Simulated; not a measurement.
# CaNiPd in the AlB2 type: electron–phonon coupling and resistivity, part 3 of 4

How good a conductor is CaNiPd in the AlB2 type when only phonons scatter, and how much computing does the answer need?

DFT PBEsol, scalar-relativistic, plane waves, PAW; PAW set soft_1.

So far. Step 4 (Relaxing tightly for phonons): The largest force is now zero by symmetry and the largest stress component 0.0093 GPa, small enough for phonons. Step 5 (Lattice stability: q 2×2×2, k 4×4×4): Among the solved wavevectors the lowest mode, translations apart, is 39.4 cm⁻¹, so these are real on this k mesh. The relaxed cell has a = 4.100, c = 3.907 Å (conventional setting).

The structure was built from a prototype and need not be the compound's stable phase.

## (6) Coupling and resistivity: q 2×2×2, k 4×4×4, scattering 8×8×8

A first run on coarse meshes.

The input, input.yaml:

```yaml
crystal:
  lattice:
    - [4.0995762398, 0.0, 0.0]
    - [-2.0497881199, 3.5503371684, 0.0]
    - [0.0, 0.0, 3.9074975488]
  atoms:
    - { symbol: Ca, position: [0.0, 0.0, 0.0] }
    - { symbol: Pd, position: [0.3333333333, 0.6666666667, 0.5] }
    - { symbol: Ni, position: [0.6666666667, 0.3333333333, 0.5] }
kpoints:
  mp_grid: { grid: [4, 4, 4] }
hamiltonian:
  xc: pbesol
  pseudopotentials: { kind: paw, paw: { folder: soft_1 }, xc_functional: pbe }
scf:
  occupations: { method: methfessel_paxton, width: 0.2 }
output:
  eigenvalues: true
phonons:
  method: dfpt
  qmesh: [2, 2, 2]
  temperatures: { t_max: 1000, t_step: 50 }
  qpath:
    path:
      - [[0.0, 0.0, 0.0], [0.5, 0.0, 0.0], [0.33333333, 0.33333333, 0.0], [0.0, 0.0, 0.0], [0.0, 0.0, 0.5], [0.5, 0.0, 0.5], [0.33333333, 0.33333333, 0.5], [0.0, 0.0, 0.5]]
      - [[0.5, 0.0, 0.5], [0.5, 0.0, 0.0]]
      - [[0.33333333, 0.33333333, 0.5], [0.33333333, 0.33333333, 0.0]]
    npoints: 10
  electrical_resistivity:
    mesh: [8, 8, 8]
    temperatures: [20.0, 50.0, 77.0, 100.0, 150.0, 200.0, 300.0, 400.0, 600.0, 800.0]
  superconductivity: { mesh: [8, 8, 8], eliashberg_equations: false }
  electron_occupations: "off"
```

Run with:

```bash
$ dft run input.yaml --threads 4 --pin off --max-ram 12288MiB --backend cpu --events-out ev --progress --plain --runs-dir out
```

Numbers of over 12 decimals in the logs are rounded to 6 here.

What it wrote:

```text
[...]
Crystal: 3 atoms, lattice volume = 56.873 Å³
Basis set: ecut = 420 eV, 1117 PW (Γ), exchange–correlation on 60×60×54 points (8 copies of the dense FFT grid, shifted against one another)
Bands: 28, of which v1, the nominal top of the filled ones, is band 23 counted from 1 (22 counted from 0)
Symmetry: 12 space group operations
k-points: 12 of 64 (time reversal used)
[...]
SCF iter   1: F=—  HF=-14525.288707 eV  |F-HF|=—  |Δ(HF+E_count)|=         —  Δρ=4.80e-1  dr2=2.27e2  ethr=3.10e-3  ⟨swp⟩=7.3  Hψ=1570  notcnv=0
[...]
SCF iter  15: F=-14506.144699 eV  HF=-14506.144699 eV  |F-HF|=1.82e-12  |Δ(HF+E_count)|=  9.09e-12  S|Δr|=    0.00e0  Δρ=3.83e-8  dr2=8.53e-13  ethr=1.00e-12  ⟨swp⟩=6.7  Hψ=1539  notcnv=0
SCF 1 converged in 15 iterations: F = -14506.144699 eV  dr2 = 8.53e-13
[...]
SCF iter  10: F=-14506.144699 eV  HF=-14506.144699 eV  |F-HF|=0.00e0  |Δ(HF+E_count)|=    0.00e0  S|Δr|=    0.00e0  Δρ=1.68e-8  dr2=1.02e-13  ethr=1.00e-12  ⟨swp⟩=2.2  Hψ=662  notcnv=0
SCF 2 converged in 10 iterations: F = -14506.144699 eV  dr2 = 1.02e-13
[...]
SCF iter   1: F=—  HF=-14525.288707 eV  |F-HF|=—  |Δ(HF+E_count)|=         —  Δρ=4.80e-1  dr2=2.27e2  ethr=3.10e-3  ⟨swp⟩=7.3  Hψ=1570  notcnv=0
[...]
SCF iter  15: F=-14506.144699 eV  HF=-14506.144699 eV  |F-HF|=3.64e-12  |Δ(HF+E_count)|=  9.09e-12  S|Δr|=    0.00e0  Δρ=3.94e-8  dr2=9.07e-13  ethr=1.00e-12  ⟨swp⟩=2.9  Hψ=709  notcnv=0
SCF 3 converged in 15 iterations: F = -14506.144699 eV  dr2 = 9.07e-13
[...]
SCF converged after 15 iterations
[...]
Free energy (F): -14506.144699 eV
[...]
Internal energy: -14506.170689 eV  (E = F + TS)
E sigma→0 (E₀):  -14506.151197 eV
Entropy (-TS):   0.025990 eV (8.663 meV/atom)
Fermi energy:    11.627177 eV
[...]
--- Band table (eV; the first three rows and the last of 12) ---
  k-point 0: bands = [... 19 lower, 10.2082, 11.0232, 11.0811, 11.0811, 14.7046, 14.7046, 15.0052, 15.9985, ... 1 higher]
  k-point 1: bands = [... 19 lower, 10.1676, 11.1170, 11.1170, 11.2000, 12.9130, 15.4188, 15.4188, 16.5282, ... 1 higher]
  k-point 2: bands = [... 19 lower, 10.1401, 10.2711, 11.1502, 11.1502, 11.4440, 16.4279, 16.4279, 16.5781, ... 1 higher]
  k-point 11: bands = [... 19 lower, 10.9168, 11.1677, 11.3710, 11.4314, 12.6463, 12.9864, 13.6975, 14.0314, ... 1 higher]
[...]
ASR residual: 3.881e-5 → 0.000e0 eV/Å²; symmetrization residual: 3.980e-7 eV/Å²
  ASR residual per site (eV/Å²): 6.85e-6 3.88e-5 2.23e-5
  Γ frequencies (cm⁻¹): 0.00 0.00 0.00 137.30 147.26 147.26 193.86 290.06 290.06
--- Phonons (arbitrary-q DFPT): 4 irreducible q on the 2×2×2 mesh ---
[...]
interpolated dispersion: 93 rows × 9 modes
[...]
--- Electrical resistivity: potentials and phonons of a 2×2×2 supercell ---
  scattering by harmonic phonons alone, with no dipole-dipole term; scattering by other electrons, impurities, surfaces and spin disorder is left out, and so is spin–orbit coupling
  the resistivity is that of a variational response, whose dependence on the energy is improved iteratively
  at the Fermi level of each mesh (of a tensor a third of its trace):
           mesh   spin    states/(eV spin)  plasma energy (eV)         λ      λ_tr    ħω_log (meV)
          8×8×8                     0.9852              1.8101    0.0693    0.0977          15.365
          4×4×4                     0.2120              1.9658    0.0448    0.0545          12.682
  resistivity on the deck's mesh, µΩ·cm:
     T (K)       trace/3  mesh converged            xx            yy            zz    lowest order   relaxation time
     20.00     1.5206e-1              no     1.8745e-1     1.8745e-1     8.1288e-2       2.7099e-1         1.5589e-1
     50.00      2.4052e0              no      2.9853e0      2.9853e0      1.2450e0        3.1493e0          2.3987e0
     77.00      5.4817e0              no      6.8784e0      6.8784e0      2.6883e0        6.9270e0          5.4438e0
    100.00      7.9311e0              no      1.0008e1      1.0008e1      3.7770e0        1.0286e1          7.8666e0
    150.00      1.1268e1              no      1.4284e1      1.4284e1      5.2356e0        1.7292e1          1.1176e1
    200.00      1.2682e1              no      1.6075e1      1.6075e1      5.8958e0        2.3811e1          1.2621e1
    300.00      1.4032e1              no      1.7740e1      1.7740e1      6.6145e0        3.6267e1          1.4160e1
    400.00      1.5217e1              no      1.9156e1      1.9156e1      7.3411e0        4.8605e1          1.5688e1
    600.00      1.7459e1              no      2.1546e1      2.1546e1      9.2843e0        6.6934e1          1.9027e1
    800.00      1.9046e1              no      2.2833e1      2.2833e1      1.1471e1        7.5310e1          2.1710e1
  mean free path at 20 K (of a tensor a third of its trace): 6668 nm by what each carries, 4354 by the Fermi surface alone
[...]
Hall coefficient in a weak field at 150 K (a third of the trace): -2.102e-9 m³/C (how far it moves between the two finest meshes is not known); by each state's relaxation time: -2.036e-9 m³/C; by a constant relaxation time: (none: it, or that of a finer mesh, parts from a neighbouring mesh's by over half of the finer one's)
[...]
the resistivity times a path that all electrons share, by the Fermi surface of the deck's mesh alone (a third of the trace): 5.376e-15 Ω·m²
  not converged in the mesh (λ; λ_tr; the resistivity at 20 K by 54.33 %; the resistivity at 50 K by 61.27 %; the resistivity at 77 K by 69.45 %; the resistivity at 100 K by 83.17 %; the resistivity at 150 K by 131.35 %; the resistivity at 200 K by 193.92 %; the resistivity at 300 K by 320.40 %; the resistivity at 400 K by 411.47 %; the resistivity at 600 K by 486.45 %; the resistivity at 800 K by 515.85 %): between  [...]
  vibrations of 8 cells: unjudged by the run; compare a larger repeat
  the changes of the potential over all sites missed a rigid shift's by 0.00 % (the site terms' by 0.01 %)
  between the force constants' wavevectors the phonons are obtained by Fourier interpolation alone: phonons.electron_occupations is off
--- Superconductivity: potentials and phonons of a 2×2×2 supercell ---
  pairing by harmonic phonons, in the closed forms alone; spin fluctuations are left out, and so is spin–orbit coupling
           mesh         λ    ħω_log (meV)  μ* declared at (meV)
          8×8×8    0.0693          15.365               20.705
          4×4×4    0.0448          12.682               18.637
  λ by the species' shares of the modes' patterns: Ca 0.0197, Pd 0.0227, Ni 0.0268
  transition temperature on the deck's mesh (K), isotropic and anisotropic, restricted to the Fermi surface (FSR) and over the full bandwidth (FBW), and the last with the density of states resolved in a narrower window:
        μ*   McMillan   Allen–Dynes      iso. FSR      iso. FBW    aniso. FSR    aniso. FBW  narrow window
      0.08          -             -             -             -             -             -              -
      0.10          -             -             -             -             -             -              -
      0.12          -             -             -             -             -             -              -
      0.13          -             -             -             -             -             -              -
      0.14          -             -             -             -             -             -              -
      0.16          -             -             -             -             -             -              -
      0.20          -             -             -             -             -             -              -
  not judged without the Eliashberg equations: between neighbouring meshes, the two finest first, λ moves by 35.31 %
  vibrations of 8 cells: unjudged by the run; compare a larger repeat
[...]
```

Run time: 50 s. Hardware: 4 threads of Intel Xeon Platinum 8488C (Sapphire Rapids), shared host; peak memory 0.79 GiB.

Numbers from this step:

```
resistivity at 300 K                 : 14.03 μΩ cm, mean of the axes
coupling constant λ                  : 0.06927
density of states at the Fermi level : 0.9852 states/eV a spin and cell
log mean phonon energy ħω_log        : 15.36 meV
transport coupling constant λ_tr     : 0.1069, 0.1069, 0.07935 (xx, yy, zz)
Drude plasma energy                  : 1.553, 1.553, 2.238 eV (xx, yy, zz)
resistivity times mean free path     : 48.66, 48.66, 63.97 × 10⁻¹⁶ Ω m² (xx, yy, zz)
second-moment phonon energy ħω₂      : 20.70 meV
```

Resistivity, by row:

| T (K) | ρ_xx (μΩ cm) | ρ_yy | ρ_zz | ρ by Ziman's lowest order, mean | ρ by relaxation times, mean | within 2 % of the coarser mesh |
| --- | --- | --- | --- | --- | --- | --- |
| 20 | 0.1875 | 0.1875 | 0.08129 | 0.271 | 0.1559 | no |
| 50 | 2.985 | 2.985 | 1.245 | 3.149 | 2.399 | no |
| 77 | 6.878 | 6.878 | 2.688 | 6.927 | 5.444 | no |
| 100 | 10.01 | 10.01 | 3.777 | 10.29 | 7.867 | no |
| 150 | 14.28 | 14.28 | 5.236 | 17.29 | 11.18 | no |
| 200 | 16.08 | 16.08 | 5.896 | 23.81 | 12.62 | no |
| 300 | 17.74 | 17.74 | 6.615 | 36.27 | 14.16 | no |
| 400 | 19.16 | 19.16 | 7.341 | 48.61 | 15.69 | no |
| 600 | 21.55 | 21.55 | 9.284 | 66.93 | 19.03 | no |
| 800 | 22.83 | 22.83 | 11.47 | 75.31 | 21.71 | no |

By its own test the run is not converged in the mesh. λ = 0.0693 and 14.0 μΩ cm at 300 K. The run's own test puts 320 % between its two finest meshes on the component of the resistivity at 300 K that moves most, so it is not converged. By the run's own test λ moves by 35 % between its two finest scattering meshes.

## (7) Electron–phonon run: q 3×3×2, k 6×6×6, scattering 12×12×8

The next rung changes the q mesh, which sets the reach of the force constants and couplings; the k mesh of the density and its response; the scattering mesh, which samples the Fermi surface; the phonon self-energy between the q points, now taken in.

input.yaml: that of step 6 with these lines changed.

```diff
@@ -10,3 +10,3 @@
 kpoints:
-  mp_grid: { grid: [4, 4, 4] }
+  mp_grid: { grid: [6, 6, 6] }
 hamiltonian:
@@ -20,3 +20,3 @@
   method: dfpt
-  qmesh: [2, 2, 2]
+  qmesh: [3, 3, 2]
   temperatures: { t_max: 1000, t_step: 50 }
@@ -29,5 +29,4 @@
   electrical_resistivity:
-    mesh: [8, 8, 8]
+    mesh: [12, 12, 8]
     temperatures: [20.0, 50.0, 77.0, 100.0, 150.0, 200.0, 300.0, 400.0, 600.0, 800.0]
-  superconductivity: { mesh: [8, 8, 8], eliashberg_equations: false }
-  electron_occupations: "off"
+  superconductivity: { mesh: [12, 12, 8] }
```

What it wrote:

```text
[...]
Crystal: 3 atoms, lattice volume = 56.873 Å³
Basis set: ecut = 420 eV, 1117 PW (Γ), exchange–correlation on 60×60×54 points (8 copies of the dense FFT grid, shifted against one another)
Bands: 28, of which v1, the nominal top of the filled ones, is band 23 counted from 1 (22 counted from 0)
Symmetry: 12 space group operations
k-points: 28 of 216 (time reversal used)
[...]
not converged in the mesh (λ): between neighbouring meshes, the two finest first, λ moves by 12.54 % and the anisotropic transition temperature over the full bandwidth at μ* = 0.13 by nothing (neither mesh has one); converged means that the two finest part by at most 2.00 % and 5.00 %
  vibrations of 18 cells: unjudged by the run; compare a larger repeat
[...]
[key lines of the parts left out:]
SCF converged after 16 iterations
Free energy (F): -14506.119940 eV
Fermi energy:    11.545225 eV
```

It took 5.1 min on 4 threads; peak memory 4.8 GiB; 20 min of CPU time.

This step gave:

```
zero point energy                                 : 0.08777 eV/cell
highest frequency, solved or plainly interpolated : 284.4 cm⁻¹
Debye temperature (second moment)                 : 321 K
resistivity at 300 K                              : 20.43 μΩ cm, mean of the axes
coupling constant λ                               : 0.05151
density of states at the Fermi level              : 0.4719 states/eV a spin and cell
log mean phonon energy ħω_log                     : 13.84 meV
transport coupling constant λ_tr                  : 0.06462, 0.06462, 0.07015 (xx, yy, zz)
Drude plasma energy                               : 1.517, 1.517, 2.328 eV (xx, yy, zz)
resistivity times mean free path                  : 57.93, 57.93, 58.11 × 10⁻¹⁶ Ω m² (xx, yy, zz)
second-moment phonon energy ħω₂                   : 18.48 meV
```

By its own test the run is not converged in the mesh. λ = 0.0515 and 20.4 μΩ cm at 300 K, against 0.0693 and 14.0 in the run with q 2×2×2, k 4×4×4, scattering 8×8×8 (-25.6 % and +45.6 %). The run's own test puts 200 % between its two finest meshes on the component of the resistivity at 300 K that moves most, more than that change. By the run's own test λ moves by 13 % between its two finest scattering meshes.

## (8) Resistivity: scattering mesh 18×18×12

The next rung changes the scattering mesh, which samples the Fermi surface.

input.yaml: that of step 7 with these lines changed.

```diff
@@ -29,4 +29,4 @@
   electrical_resistivity:
-    mesh: [12, 12, 8]
+    mesh: [18, 18, 12]
     temperatures: [20.0, 50.0, 77.0, 100.0, 150.0, 200.0, 300.0, 400.0, 600.0, 800.0]
-  superconductivity: { mesh: [12, 12, 8] }
+  superconductivity: { mesh: [18, 18, 12] }
```

What it wrote:

```text
[...]
Crystal: 3 atoms, lattice volume = 56.873 Å³
Basis set: ecut = 420 eV, 1117 PW (Γ), exchange–correlation on 60×60×54 points (8 copies of the dense FFT grid, shifted against one another)
Bands: 28, of which v1, the nominal top of the filled ones, is band 23 counted from 1 (22 counted from 0)
Symmetry: 12 space group operations
k-points: 28 of 216 (time reversal used)
[...]
0.14          -             -    none_found    none_found    none_found    none_found     none_found
      0.16          -             -    none_found    none_found    none_found    none_found     none_found
      0.20          -             -    none_found    none_found    none_found    none_found     none_found
  none_found: no transition down to 0.1 K
[...]
vibrations of 18 cells: unjudged by the run; compare a larger repeat
[...]
[key lines of the parts left out:]
SCF converged after 16 iterations
Free energy (F): -14506.119940 eV
Fermi energy:    11.545225 eV
```

The job ended after 6.6 min (4 threads; peak memory 4.8 GiB; 25 min of CPU time).

Numbers from this step:

* resistivity at 300 K: 18.53 μΩ cm, mean of the axes
* coupling constant λ: 0.0692
* density of states at the Fermi level: 0.7329 states/eV a spin and cell
* log mean phonon energy ħω_log: 14.04 meV
* transport coupling constant λ_tr: 0.09011, 0.09011, 0.09974 (xx, yy, zz)
* Drude plasma energy: 1.621, 1.621, 2.073 eV (xx, yy, zz)
* resistivity times mean free path: 42.94, 42.94, 51.41 × 10⁻¹⁶ Ω m² (xx, yy, zz)
* second-moment phonon energy ħω₂: 19.08 meV

By its own test the run is not converged in the mesh. λ = 0.0692 and 18.5 μΩ cm at 300 K, against 0.0515 and 20.4 in the run with q 3×3×2, k 6×6×6, scattering 12×12×8 (+34.3 % and -9.3 %). The run's own test puts 31 % between its two finest meshes on the component of the resistivity at 300 K that moves most, more than that change. By the run's own test λ moves by 37 % between its two finest scattering meshes.

(Part 3 of 4 ends here.)

[Logs are printed without paths, hosts, clocks, repeated set-up lines and the standing remarks that a program may print on its own settings, such as how far it seeks lower states.]

[Hosts, paths, dates, database ids (printed as entryN), source tags and the programs' standing remarks are cut or masked in the printed files.]
